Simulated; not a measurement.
# Transmission past a defect: Ir wire along [110], 3 atoms a period, Fe placed on top of one Ir

What does the defect do to the conductance?

Program: an electronic-structure code. Level of theory: DFT PBE, plane waves, PAW; relaxation of a wire's period, in the first sound run; inputs show where later runs differ. Results are calculated unless marked as measured.

Most raw output is cut from this account.

## Step 1: The starting structure

The cell holds 3 atoms: 3 Ir. Cell: a = 8.735 Å, b = 9.537 Å, c = 2.737 Å, α = 90.0°, β = 90.0°, γ = 90.0°. Vacuum lies along a and b. The structure's axis is c.

## Step 2: The relaxed wire

Band widths follow the bond lengths, so the wire is relaxed first. The atoms and the third cell vector are free; the box across stays fixed as vacuum. Moments are seeded so that a magnetic state can form if it lies lower. A Fermi-Dirac smearing is set since the result may be a metal. The pressure printed is a third of the stress's trace over the whole box, vacuum included; only the stress along the axis is relaxed.

input.yaml reads:

```yaml
crystal:
  lattice:
    - [8.735, 0.0, 0.0]
    - [0.0, 9.537, 0.0]
    - [0.0, 0.0, 2.7365032432]
  atoms:
    - { symbol: Ir, position: [0.389238695, 0.356506239, 0.0], spin: 0.8 }
    - { symbol: Ir, position: [0.610761305, 0.499973956, 0.5], spin: 0.8 }
    - { symbol: Ir, position: [0.389238695, 0.643441674, 0.0], spin: 0.8 }
magnetization:
  spin_polarized: true
kpoints:
  mp_grid: { grid: [1, 1, 30] }
scf:
  occupations: { method: fermi_dirac, width: 0.05 }
hamiltonian:
  xc: pbe
relax:
  cell: { fix: [a, b, alpha, beta, gamma] }
  max_steps: 60
```

Command:

```sh
dft run input.yaml --threads 4 --pin off --max-ram 16384MiB --backend cpu --events-out ev --progress --plain --runs-dir out
```

Elapsed: 1.8 min, on 4 threads of Arm Neoverse V1, shared host; peak memory 0.59 GiB; 6.9 min of CPU time.

Relaxation path:

```
step  energy less that of the first step (eV)  largest force component (eV/Å)  pressure (GPa)  volume (Å³)
   1                                   0.0000                          2.9083           -6.18       227.97
   2                                  -0.8235                          2.6897            2.14       221.12
   3                                  -1.1334                          0.6667           -1.34       212.14
   4                                  -1.1829                          0.2450           -0.19       207.89
   5                                  -1.1833                          0.1570           -0.14       208.01
   6                                  -1.1851                          0.2288            0.44       207.01
   7                                  -1.1875                          0.0241            0.06       207.39
   8                                  -1.1876                          0.0090            0.04       207.05
  9*                                  -1.1840                          0.0095            0.05       207.05
```

Relaxation steps marked * repeat the geometry before them on a plane-wave basis chosen anew for their cell, so energy and pressure can jump there.

The run keeps the 4 symmetry operations that it works with, so distortions that break them were not tested.

```
cell as run  before  after  change
      c (Å)   2.737  2.485  -9.2 %
```

The atoms that moved most (Å, along periodic axes as changes of fractional coordinates times the final cell, across vacuum about the mean position):

```
atom      dx      dy     dz  length
 Ir3  -0.007  -0.129  0.000   0.129
 Ir1  -0.007   0.129  0.000   0.129
 Ir2   0.014   0.000  0.000   0.014
```

Final coordinates:

```cif
data_structure
_symmetry_space_group_name_H-M 'P 1'
_symmetry_Int_Tables_number 1
_cell_length_a 8.7350
_cell_length_b 9.5370
_cell_length_c 2.4854
_cell_angle_alpha 90.000
_cell_angle_beta 90.000
_cell_angle_gamma 90.000
_cell_volume 207.05
loop_
_atom_site_label
_atom_site_type_symbol
_atom_site_fract_x
_atom_site_fract_y
_atom_site_fract_z
_atom_site_occupancy
Ir1 Ir 0.38845 0.36999 0.00000 1
Ir2 Ir 0.61234 0.49997 0.50000 1
Ir3 Ir 0.38845 0.62996 0.00000 1
```

Numbers from this step:

```yaml
energy_at_zero_smearing: -35798.8504 eV
cell_length_along_the_wire: 2.485 Å
```

The cell's length comes to 2.485 Å with no moment.

## Step 3: The wire at its relaxed period

This step: DFT PBE, plane waves, PAW; channels and complex bands of a perfect wire.

At the relaxed period the Bloch states of the perfect wire are found at each energy: those that move forward count the open channels, and those that decay describe how a disturbance dies away inside the wire itself. An energy step of 0.035 eV is under the 0.039 eV that the program asks for its thermal average at 300 K.

input.yaml reads:

```yaml
crystal:
  lattice:
    - [8.735, 0.0, 0.0]
    - [0.0, 9.537, 0.0]
    - [0.0, 0.0, 2.4854219058]
  atoms:
    - { symbol: Ir, position: [0.388449261, 0.369988682, 0.0] }
    - { symbol: Ir, position: [0.612340173, 0.499973956, 0.5] }
    - { symbol: Ir, position: [0.388449261, 0.629959231, 0.0] }
kpoints:
  mp_grid: { grid: [1, 1, 33] }
scf:
  occupations: { method: fermi_dirac, width: 0.05 }
hamiltonian:
  xc: pbe
output:
  transmission:
    e_range: [-1.26, 1.26]
    de: 0.035
    kmesh: [1, 1]
    reduced_basis: true
    leads: [[0, 0]]
basis:
  ecutwfc: "350 eV"
```

It took 74 s on 4 threads; peak memory 0.88 GiB; 4.3 min of CPU time.

Numbers from this step:

- energy at zero smearing: -35798.8230 eV
- channels at the energy nearest the Fermi level, one spin: 6
- conductance of the lead as this run defines it: 6.271 G₀
- band gap: 0 eV

Open channels of the lead, one spin against energy, zero at the Fermi level:

energy (eV), open channels of the lead, one spin and a bar from the least value:
```
    -1.26        7.0 ####################
    -1.19        6.0 ###############
    -1.12        5.0 ##########
    -1.05        5.0 ##########
    -0.98        6.0 ###############
    -0.91        4.0 #####
    -0.84        4.0 #####
    -0.77        6.0 ###############
    -0.70        6.0 ###############
    -0.63        8.0 #########################
    -0.59        9.0 ##############################
    -0.53        9.0 ##############################
    -0.46        9.0 ##############################
    -0.39        6.0 ###############
    -0.32        8.0 #########################
    -0.24        8.0 #########################
    -0.17        8.0 #########################
    -0.10        8.0 #########################
    -0.04        6.0 ###############
     0.00        6.0 ###############
     0.04        6.0 ###############
     0.10        6.0 ###############
     0.17        8.0 #########################
     0.24        6.0 ###############
     0.32        7.0 ####################
     0.39        5.0 ##########
     0.46        5.0 ##########
     0.53        3.0 
     0.59        5.0 ##########
     0.63        5.0 ##########
     0.70        5.0 ##########
     0.77        5.0 ##########
     0.84        5.0 ##########
     0.91        5.0 ##########
     0.98        5.0 ##########
     1.05        5.0 ##########
     1.12        5.0 ##########
     1.19        7.0 ####################
     1.26        7.0 ####################
```

The slowest values at each energy, most degenerate partners merged, listed up to 1.5 1/Å. The Im kz of the slowest decaying states by energy, zero at the Fermi level:

```
energy (eV)  decay 1 (Å⁻¹)  decay 2 (Å⁻¹)  decay 3 (Å⁻¹)  decay 4 (Å⁻¹)
     -1.190         0.0446          0.186          0.217          0.226
     -1.015         0.0501         0.0690          0.179          0.183
     -0.805         0.0287          0.123          0.146          0.192
     -0.595          0.112          0.201          0.246          0.660
     -0.385         0.0228         0.0537         0.0634          0.131
     -0.210         0.0118         0.0552          0.154          0.392
      0.000         0.0796          0.110          0.204          0.260
      0.210         0.0542          0.115          0.225          0.295
      0.385         0.0236          0.139          0.199          0.286
      0.595          0.157          0.178          0.233          0.248
      0.805          0.179          0.201          0.240          0.285
      1.015          0.134          0.216          0.315          0.394
      1.190          0.223          0.336          0.472          0.722
```

By hand: the program gives 5.8329 × 10^14 S/m² over the cell's cross-section of 83.31 Å² = 8.331 × 10^-19 m², so one cell conducts 4.859 × 10^-4 S. Divided by G0 = 2e²/h = 7.748 × 10^-5 S this is 6.27 G0, a resistance of 2.06 kΩ.

At the computed energy nearest the Fermi level there are 6 channels a spin, and the thermal average gives 6.27 G₀.

## Step 4: Relaxation of the scattering region

This step: DFT PBE, plane waves, PAW; relaxation of a junction in a wire, ends held.

System of this step: Ir wire along [110], 3 atoms a period, Fe placed on top of one Ir. The cell holds 28 atoms: 27 Ir and 1 Fe. Its edges and angles: a = 8.735 Å, b = 9.537 Å, c = 22.369 Å, α = 90.0°, β = 90.0°, γ = 90.0°. Regions: held atoms, 18 atoms (18 Ir); free atoms, 10 atoms (9 Ir and 1 Fe). Vacuum lies along a and b. The structure's axis is c.

10 atoms at the defect are free to relax, while 18 stay where the perfect wire has them, so that the ends still repeat as a lead. The cutoff is set under the files' recommended one to save time.

input.yaml reads:

```yaml
crystal:
  lattice:
    - [8.735, 0.0, 0.0]
    - [0.0, 9.537, 0.0]
    - [0.0, 0.0, 22.3687971521]
  atoms:
    - { symbol: Ir, position: [0.388449261, 0.369988682, 0.0] }
    - { symbol: Ir, position: [0.612340173, 0.499973956, 0.055555556] }
    - { symbol: Ir, position: [0.388449261, 0.629959231, 0.0] }
    - { symbol: Ir, position: [0.388449261, 0.369988682, 0.111111111] }
    - { symbol: Ir, position: [0.612340173, 0.499973956, 0.166666667] }
    - { symbol: Ir, position: [0.388449261, 0.629959231, 0.111111111] }
    - { symbol: Ir, position: [0.388449261, 0.369988682, 0.222222222] }
    - { symbol: Ir, position: [0.612340173, 0.499973956, 0.277777778] }
[... 16 atom lines left out ...]
    - { symbol: Ir, position: [0.388449261, 0.369988682, 0.888888889] }
    - { symbol: Ir, position: [0.612340173, 0.499973956, 0.944444444] }
    - { symbol: Ir, position: [0.388449261, 0.629959231, 0.888888889] }
    - { symbol: Fe, position: [0.207984808, 0.863670122, 0.444444444], spin: 3.0 }
magnetization:
  spin_polarized: true
kpoints:
  mp_grid: { grid: [1, 1, 2] }
scf:
  occupations: { method: fermi_dirac, width: 0.1 }
hamiltonian:
  xc: pbe
relax:
  constraints:
    - { sites: [0, 1, 2, 3, 4, 5, 6, 7, 8, 18, 19, 20, 21, 22, 23, 24, 25, 26] }
  f_tol: 0.06
  max_steps: 35
basis:
  ecutwfc: "350 eV"
```

It took 40 min on 4 threads; peak memory 5.5 GiB; 2.5 h of CPU time.

Relaxation path (22 of 34):

```
step  energy less that of the first step (eV)  largest force component (eV/Å)
   1                                   0.0000                          1.6409
   3                                  -0.7306                          0.6462
   4                                  -0.8498                          0.3726
   6                                  -1.4172                          0.6445
   7                                  -1.7661                          0.7117
   9                                  -2.1451                          0.5234
  10                                  -2.2560                          0.3047
  12                                  -2.3355                          0.1311
  14                                  -2.3835                          0.0987
  15                                  -2.3915                          0.1437
  17                                  -2.4507                          0.2830
  18                                  -2.5353                          0.3846
  20                                  -2.6988                          0.5067
  21                                  -2.8177                          0.6394
  23                                  -3.2823                          0.5913
  25                                  -3.3626                          0.1937
  26                                  -3.3928                          0.0701
  28                                  -3.3969                          0.0536
  29                                  -3.4015                          0.1669
  31                                  -3.4143                          0.0667
  32                                  -3.4153                          0.0757
  34                                  -3.4155                          0.0355
```

Relaxation step 25 was tried and not accepted.

The atoms that moved most (Å):

```
atom      dx      dy      dz  length
Fe28   0.324  -3.512  -0.330   3.542
Ir14  -0.184  -0.821   0.066   0.844
Ir13  -0.031  -0.807   0.018   0.808
Ir15   0.733  -0.028   0.160   0.750
Ir11  -0.235  -0.673  -0.079   0.717
Ir16  -0.483  -0.051  -0.044   0.488
Ir10  -0.473  -0.081   0.018   0.480
Ir18  -0.225  -0.105  -0.034   0.250
```

Numbers from this step:

* energy at zero smearing: -326670.7960 eV
* total moment: 4.660 μB
* absolute moment: 5.693 μB

Site moment by element, in μB:

```
element  atoms  mean  spread (r.m.s.)  least  largest
     Ir     27  0.03             0.10  -0.05     0.39
     Fe      1  3.20             0.00   3.20     3.20
```

The atoms farthest from the mean of their element:

```
atom        x, y, z (Å)  site moment (μB)
Ir13   3.36, 2.72, 9.96              0.39
Ir15  4.13, 5.98, 10.10              0.34
Ir12   3.49, 5.87, 7.59              0.12
 Ir7   3.39, 3.53, 4.97             -0.05
Ir10   2.92, 3.45, 7.47              0.11
 Ir8   5.35, 4.77, 6.21             -0.03
Ir17  5.21, 4.83, 13.54             -0.03
Ir16  2.91, 3.48, 12.38             -0.02
```

The largest force component on a free atom ends at 0.036 eV/Å, under the limit of 0.06. Fe ends nearest to Ir at 2.37 Å, Ir at 2.40 Å, Ir at 2.61 Å, Ir at 2.69 Å, Ir at 3.13 Å, Ir at 3.19 Å and Ir at 3.20 Å; its sphere holds +3.20 μB. 6 atoms of the wire itself, hydrogen apart, moved by over 0.45 Å, up to 0.84 Å.

(Continued in part 2 of 3.)

[Logs are printed without paths, hosts, clocks, repeated set-up lines and the standing remarks that a program may print on its own settings, such as how far it seeks lower states.]

[Hosts, paths, dates, database ids (printed as entryN), source tags and the programs' standing remarks are cut or masked in the printed files.]
